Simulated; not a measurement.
# Photoemission of amorphous Al2O3, part 5 of 6

How wide do site differences make the core lines of amorphous Al2O3?

DFT, r2SCAN, plane-wave PAW, default files, scalar-relativistic.

So far. Step 5 (Dynamics at 300 K): Beyond half the shortest lattice vector, 3.4 Å, g(r) counts periodic images.

## 7. Valence states

The base run gives the projected DOS, from which the spectra are built.

input.yaml reads:

```yaml
crystal:
  lattice:
    - [6.8943445962, 0.0, 0.0]
    - [0.0, 6.8943445962, 0.0]
    - [0.0, 0.0, 6.8943445962]
  atoms:
    - { symbol: Al, position: [0.9327082207, 0.7731303448, 0.4103944034] }
    - { symbol: Al, position: [0.3180881361, 0.2401692718, 0.1107768886] }
    - { symbol: Al, position: [1.1646174012, 0.8694807919, 0.1254917296] }
    - { symbol: Al, position: [0.5259852971, 1.1884411888, 0.7056391433] }
    - { symbol: Al, position: [0.8622473178, 0.2904147356, 0.4705767205] }
    - { symbol: Al, position: [0.402195097, 0.5594895993, 0.901097107] }
    - { symbol: Al, position: [0.7492704252, 0.615130686, 0.1496028073] }
    - { symbol: Al, position: [0.9848082048, 0.5716890181, 0.8124013668] }
    - { symbol: Al, position: [0.403359679, 0.6227888757, 0.4108825878] }
    - { symbol: Al, position: [0.9148861321, 0.2062390445, -0.098746035] }
    - { symbol: Al, position: [0.6327733454, 0.8160534178, 0.7428799217] }
    - { symbol: Al, position: [0.5892970052, 0.0072230073, 0.3742377845] }
    - { symbol: O, position: [0.8570898984, 0.0381249091, 0.4142780416] }
    - { symbol: O, position: [0.0039659183, 0.3353254871, 0.6861107638] }
    - { symbol: O, position: [0.1940013231, 0.7683778121, 0.3713560856] }
    - { symbol: O, position: [0.3831942346, 0.4650532622, 0.2027417693] }
    - { symbol: O, position: [0.9179307583, 0.8039922472, 0.1390838438] }
    - { symbol: O, position: [0.4654799657, 0.5969633658, 0.6551131793] }
    - { symbol: O, position: [0.5861795076, 0.7135856505, -0.0282771874] }
    - { symbol: O, position: [0.8687298474, 0.7375040855, 0.6650214938] }
    - { symbol: O, position: [0.6229792439, 0.7458007819, 0.3465537457] }
    - { symbol: O, position: [0.6018424931, 0.2738770457, 0.4796101598] }
    - { symbol: O, position: [0.1859508845, 0.6879384689, -0.0765573405] }
    - { symbol: O, position: [0.896220655, 0.501955971, 0.3437224241] }
    - { symbol: O, position: [0.7175695748, 1.0706491592, 0.8349734718] }
    - { symbol: O, position: [1.0979067682, 1.1212230144, 0.0511741645] }
    - { symbol: O, position: [0.4114153156, 0.0251346789, 0.1904343444] }
    - { symbol: O, position: [0.4669927714, 0.9636587349, 0.6068438975] }
    - { symbol: O, position: [0.386234932, 0.3055778779, -0.1254811325] }
    - { symbol: O, position: [0.8358569303, 0.4381722783, -0.0221061092] }
kpoints:
  mp_grid: { grid: [2, 2, 2] }
scf:
  occupations: { method: fermi_dirac, width: 0.03 }
  n_extra_bands: 23
hamiltonian:
  xc: r2scan
  pseudopotentials: { kind: paw }
output:
  forces: true
  stress: true
  efg: { contact_densities: true }
  dos:
    projected:
      site_lists:
        Al: [0, 1, 2, 3, 4, 5, 6, 7, 8, 9, 10, 11]
        O: [12, 13, 14, 15, 16, 17, 18, 19, 20, 21, 22, 23, 24, 25, 26, 27, 28, 29]
    de: 0.05
    e_range: [-30, 12]
    method: { smearing: { sigma: 0.15, scheme: gaussian } }
```

On the command line:

```console
dft run input.yaml --threads 8 --pin off --max-ram 40960MiB --backend cuda --events-out ev --progress --plain --runs-dir out
```

Numbers of over 12 decimals in the logs are rounded to 6 here.

What it wrote:

```text
[...]
Crystal: 30 atoms, lattice volume = 327.702 Å³
Basis set: ecut = 500 eV, 8385 PW (Γ), exchange–correlation on 216×216×216 points (64 copies of the dense FFT grid, shifted against one another)
Bands: 95, of which v1, the nominal top of the filled ones, is band 72 counted from 1 (71 counted from 0)
Symmetry: 1 space group operations
[...]
k-points: 8
[...]
SCF iter   1: F=—  HF=-16762.480532 eV  |F-HF|=—  |Δ(HF+E_count)|=         —  Δρ=8.23e-3  dr2=2.46e-1  dr2_τ=2.04e0  ethr=1.77e-3  ⟨swp⟩=6.1  Hψ=3420  notcnv=0  defer=72
[...]
SCF iter   8: F=-16763.658470 eV  HF=-16763.658470 eV  |F-HF|=2.73e-8  |Δ(HF+E_count)|=   1.26e-7  Δρ=3.10e-6  dr2=5.37e-8  dr2_τ=2.39e-9  ethr=6.94e-11  ⟨swp⟩=13.5  Hψ=4631  notcnv=0
SCF 1 converged in 8 iterations: F = -16763.658470 eV  dr2 = 5.37e-8
[...]
SCF converged after 8 iterations
Free energy (F): -16763.658470 eV
[...]
Internal energy: -16763.658470 eV  (E = F + TS)
E sigma→0 (E₀):  -16763.658470 eV
Fermi energy:    6.941537 eV
[...]
atom  24  O  V_zz =    -5.630536   η = 0.7433   by run symmetry: allowed
            electrostatic potential = -622.878733 V   contact ρ = 2149.459465 e/Å³
  atom  25  O  V_zz =    -4.187838   η = 0.3915   by run symmetry: allowed
            electrostatic potential = -621.998217 V   contact ρ = 2149.460763 e/Å³
  atom  26  O  V_zz =    -4.990866   η = 0.1488   by run symmetry: allowed
            electrostatic potential = -621.517738 V   contact ρ = 2149.119875 e/Å³
  atom  27  O  V_zz =    +4.780674   η = 0.6644   by run symmetry: allowed
            electrostatic potential = -622.070860 V   contact ρ = 2149.668339 e/Å³
  atom  28  O  V_zz =    -4.466039   η = 0.3757   by run symmetry: allowed
            electrostatic potential = -622.449268 V   contact ρ = 2150.051708 e/Å³
  atom  29  O  V_zz =    +3.560520   η = 0.8442   by run symmetry: allowed
            electrostatic potential = -621.439403 V   contact ρ = 2148.889913 e/Å³
  atom  30  O  V_zz =    -4.897306   η = 0.2786   by run symmetry: allowed
            electrostatic potential = -621.835454 V   contact ρ = 2149.357875 e/Å³
--- Band table (eV; the first three rows and the last of 8) ---
[...]
```

Wall time 3.5 s (1 × NVIDIA GB200 with 8 threads of Arm Neoverse V2, shared host); peak memory 1.3 GiB.

A gap read on the k-mesh alone can miss the band edges.

This step gave:

- pressure: 5.345 GPa
- gap on the k-mesh: 3.844 eV
- zero of energy: valence-band maximum
- share of occupied states in no projected shell: 0.0083 of the occupied states in the window

The DOS has structure finer than the step of the table below, so its rows give means over 2 eV, whole bins alone (the curve runs from -22.3 to 10.8 eV). Peaks (eV: height): total -18.5: 21.5, -4.8: 18.1, -3.9: 18.8, -2.0: 22.6; O 2p -3.9: 16.0, -2.0: 21.2; Al 3p 7.6: 5.01, 8.9: 5.30, 9.6: 4.92, 10.6: 5.33; Al 3s 8.9: 1.84, 9.6: 1.98, 10.0: 1.95, 10.6: 3.00; O 2s -19.1: 12.0, -18.5: 17.1, -17.7: 12.0.

Table of DOS by E, zero at the valence-band maximum; means over each step; values in states/eV/cell:

```csv
E (eV),total,O 2p,Al 3p,Al 3s,O 2s
-20,7.09,0.0592,1.29,0.714,5.01
-18,10.9,0.0623,1.69,0.280,8.84
-16,0.00142,0,1.7e-4,2.0e-5,0.00122
-14,0,0,0,0,0
-12,0,0,0,0,0
-10,0,0,0,0,0
-8,0.615,0.469,0.0396,0.0959,0.00816
-6,11.8,9.17,1.15,1.17,0.272
-4,17.2,14.6,1.81,0.339,0.305
-2,19.6,18.3,0.730,0.116,0.159
0,4.74,4.55,0.0747,0.0105,0.0342
2,0,0,0,0,0
4,0.319,0.0290,0.0899,0.114,0.0689
6,3.24,0.462,1.53,0.519,0.475
8,7.72,0.928,3.99,1.09,0.755
```

Sums over each group's atoms; a table of it gives point samples, which can step over narrow peaks. DOS of the group against E, zero at the valence-band maximum; values in states/eV:

```csv
E (eV),O: O 2p,Al: Al 3p,Al: Al 3s,O: O 2s
-22,0,0,0,0
-20,0.0780,1.39,1.19,5.29
-18,0.0499,1.41,0.185,8.12
-16,0,0,0,0
-14,0,0,0,0
-12,0,0,0,0
-10,0,0,0,0
-8,0,0,0,0
-6,8.93,0.961,1.31,0.289
-4,15.0,1.89,0.327,0.292
-2,20.1,0.691,0.111,0.177
0,4.42,0.0517,0.00952,0.0351
2,0,0,0,0
4,0.00795,0.0435,0.238,0.107
6,0.356,1.08,0.425,0.405
8,0.817,3.46,0.973,0.617
10,1.02,4.34,1.72,0.710
```

Simulated valence spectra by photon energy, shown to 13 eV, since a deeper line would dwarf them at some energies; the 100 % can be that line's tail at the edge; this run's widths, added to any smearing of the DOS itself: Gaussian 0.45 eV, Lorentzian 0.05 eV plus 0.05 an eV of depth. The intensity by binding energy, zero at the valence-band maximum; values in % of the maximum within 13 eV:

```csv
binding energy (eV),21.2 eV,60 eV,100 eV,1486.7 eV,5414.7 eV
-1,1.17,1.21,1.24,2.25,1.90
0,22.6,22.5,22.5,19.0,8.95
1,67.4,67.3,67.2,54.7,24.6
2,99.5,99.5,99.4,84.2,40.2
3,87.0,87.5,87.8,85.3,48.7
4,71.7,72.7,73.6,88.1,60.8
5,61.7,63.2,64.5,98.9,81.6
6,44.7,45.9,47.0,95.9,98.2
7,24.6,25.2,25.8,57.7,62.9
8,2.79,2.96,3.12,9.25,9.77
9,1.11,1.27,1.42,6.53,6.91
10,0.643,0.833,1.01,6.73,7.20
11,0.430,0.666,0.883,7.92,8.55
12,-,0.620,0.904,10.1,10.9
```

Maxima picked by a test of local sharpness, so broad peaks and shoulders can be missing; peaks within 0.45 eV of a curve's cut are left out. Valence peaks, by row:

```csv
photon energy (eV),binding energy (eV),height (% of the maximum within 13 eV),main shell,its share (%)
21.2,2.119,100,O 2p,99.9
60,18.62,26.11,O 2s,93.75
60,2.119,100,O 2p,98.98
100,18.62,50.1,O 2s,95.47
100,2.119,100,O 2p,98.2
1487,18.62,819.5,O 2s,97.55
1487,6.019,95.93,Al 3s,41.73
1487,4.819,100,O 2p,39.79
1487,3.069,85.46,O 2p,61.29
1487,2.369,86.52,O 2p,69.14
5415,18.62,895.7,O 2s,97.19
5415,6.219,100,Al 3s,66.24
```

Shapes are the site's partial DOS without matrix elements, which overweights lines from ligand s bands. The intensity by emission energy less the core level's binding energy, zero at the valence-band maximum; read off at these points; 7 of 9 lines; values in % of the unpolarised maximum:

```csv
emission energy less the core level's binding energy (eV),Al K-beta,"Al K-beta, E along x","Al K-beta, E along y","Al K-beta, E along z","Al L2,3",O K,"O K, E along x"
-22.0,9.06,8.08,10.1,8.95,5.04,0.113,0.116
-21.0,22.4,19.5,25.5,22.2,17.8,0.182,0.195
-20.0,58.7,51.8,67.7,56.7,49.4,0.367,0.412
-19.0,91.1,87.6,95.8,89.9,44.7,0.486,0.515
-18.8,92.1,89.9,94.9,91.6,40.5,0.486,0.509
-18.7,91.7,89.9,93.7,91.5,38.2,0.483,0.503
-18.0,73.0,70.7,74.9,73.4,22.6,0.412,0.417
-17.0,31.3,29.4,33.4,31.2,7.95,0.271,0.264
-16.0,11.5,10.9,12.2,11.4,2.90,0.224,0.219
-15.0,5.93,5.63,6.27,5.88,1.63,0.243,0.238
-14.0,3.84,3.66,4.04,3.81,1.14,0.288,0.281
-13.0,2.88,2.76,3.02,2.85,0.919,0.358,0.348
-12.0,2.45,2.37,2.56,2.43,0.851,0.464,0.449
-11.0,2.38,2.32,2.47,2.34,0.917,0.634,0.612
-10.0,2.67,2.63,2.78,2.61,1.19,0.939,0.901
-9.0,3.67,3.61,3.88,3.53,2.04,1.61,1.54
-8.0,7.48,7.19,8.42,6.84,7.23,4.36,4.08
-7.0,26.7,25.3,31.4,23.3,66.8,24.9,23.2
-6.0,57.6,56.9,60.0,56.1,94.3,46.0,43.0
-5.0,95.4,101,88.8,96.4,51.0,62.8,60.0
-4.7,99.8,105,90.3,104,41.8,67.6,62.7
-4.6,99.9,105,89.6,105,39.3,68.9,63.2
-4.4,98.3,103,86.5,105,34.9,70.9,63.8
-4.0,90.6,94.9,77.4,99.6,28.2,74.0,67.2
-3.0,68.3,73.6,60.5,70.7,18.6,89.2,95.2
-2.0,41.7,44.1,40.1,40.8,10.1,99.5,113
-1.0,19.8,19.7,18.7,21.1,4.63,70.4,66.5
0.0,6.88,7.22,7.10,6.33,1.22,24.6,23.7
1.0,2.43,2.51,2.36,2.42,0.384,2.55,2.52
```

Sums over each group's atoms; left-over states aren't shared out by site. Site centres, by row:

```csv
group,element,shell,occupied states,centre of occupied part (eV),centre up to the window's top (eV)
Al,Al,3s,5.453,-10.58,0.1647
Al,Al,3p,13.54,-10.65,0.6865
O,O,2s,29.26,-17.94,-14.86
O,O,2p,94.44,-3.333,-2.769
```

Window up to 10.8 eV. Shell moments, by row:

```csv
element,shell,occupied states an atom,centre of occupied part (eV),rms width of occupied part (eV),centre up to the window's top (eV),rms width up to the window's top (eV)
Al,3s,0.4544,-10.58,6.79,0.1647,10.65
Al,3p,1.128,-10.65,7.36,0.6865,10.61
O,2s,1.625,-17.94,3.37,-14.86,8.991
O,2p,5.247,-3.333,1.978,-2.769,3.187
```

Shapes are the site's partial DOS without matrix elements, which overweights lines from ligand s bands. Emission peaks, by row:

```csv
line,energy (eV),height (%)
Al K-beta,-18.82,92.24
Al K-beta,-4.619,100
"Al K-beta, E along x",-18.72,90.09
"Al K-beta, E along x",-4.669,105.5
"Al K-beta, E along y",-18.97,95.92
"Al K-beta, E along y",-4.769,90.6
"Al K-beta, E along z",-18.77,91.76
"Al K-beta, E along z",-4.469,105.7
"Al L2,3",-19.67,52.58
"Al L2,3",-6.319,100
O K,-2.119,100
"O K, E along x",-2.119,114
"O K, E along y",-4.069,85.04
"O K, E along y",-2.519,87.5
"O K, E along z",-1.719,104.5
```

Broadened DOS, unweighted empty DOS against E, zero at the valence-band maximum; read off at these points:

E (eV), broadened DOS, unweighted empty DOS (states/eV/cell) and a bar:
```
    -0.94       0.00 
    -0.64       0.00 
    -0.34       0.00 
    -0.04       0.00 
     0.26       0.00 
     0.56       0.00 
     0.86       0.00 
     1.16       0.00 
     1.46       0.00 
     1.76       0.00 
     2.06       0.00 
     2.36       0.00 
     2.66       0.00 
     2.96       0.00 
     3.26       0.02 
     3.56       0.20 #
     3.86       0.42 #
     4.16       0.18 #
     4.46       0.13 
     4.76       0.81 ###
     5.06       1.71 #####
     5.36       2.39 #######
     5.66       3.10 ##########
     5.96       2.72 ########
     6.26       2.76 #########
     6.56       4.21 #############
     6.86       5.26 ################
     7.16       6.27 ###################
     7.46       7.89 ########################
     7.56       7.95 #########################
     7.76       7.42 #######################
     8.06       7.18 ######################
     8.36       7.95 #########################
     8.66       8.47 ##########################
     8.96       8.61 ###########################
     9.26       8.32 ##########################
     9.56       9.41 #############################
     9.86       9.52 ##############################
    10.16       9.66 ##############################
```

The spectra weight each projected shell by its atomic cross section (Dirac–Hartree–Slater) and angular factor, for linear light with the analyser at 0° from the polarisation. Broadening, on top of any smearing of the DOS itself: a Gaussian of 0.45 eV and a Lorentzian of 0.05 eV plus 0.05 times the binding energy (full widths), Fermi edge at 20 K. Curves are cut 10 eV under the photon energy, above any shell that the free atom's threshold puts out of reach, or at the lower edge of the window: 11.2 eV at 21.2 eV, 22.4 eV at 60 eV, 22.4 eV at 100 eV, 22.4 eV at 1486.7 eV and 22.4 eV at 5414.7 eV. Dipole terms alone, which is rough above 3 keV; no background, satellites or final-state effects.

How the area divides among the shells (%):

```csv
shell,21.2 eV,60 eV,100 eV,1486.7 eV,5414.7 eV
Al 3s,0.3,0.7,0.9,5.8,8.8
O 2s,0.0,14.3,24.5,83.8,88.7
O 2p,99.6,83.9,73.1,9.3,2.1
```

The largest force component on a free atom is 0.043 eV/Å, a little over the usual target of 0.03 eV/Å.

(Part 5 of 6 ends here.)

[Logs are printed without paths, hosts, clocks, repeated set-up lines and the standing remarks that a program may print on its own settings, such as how far it seeks lower states.]

[Hosts, paths, dates, database ids (printed as entryN), source tags and the programs' standing remarks are cut or masked in the printed files.]

[Maps of the electrostatic potential energy from the program leave out the sawtooth potential of an applied field or a dipole correction, so their vacuum need not be flat; work functions include it.]
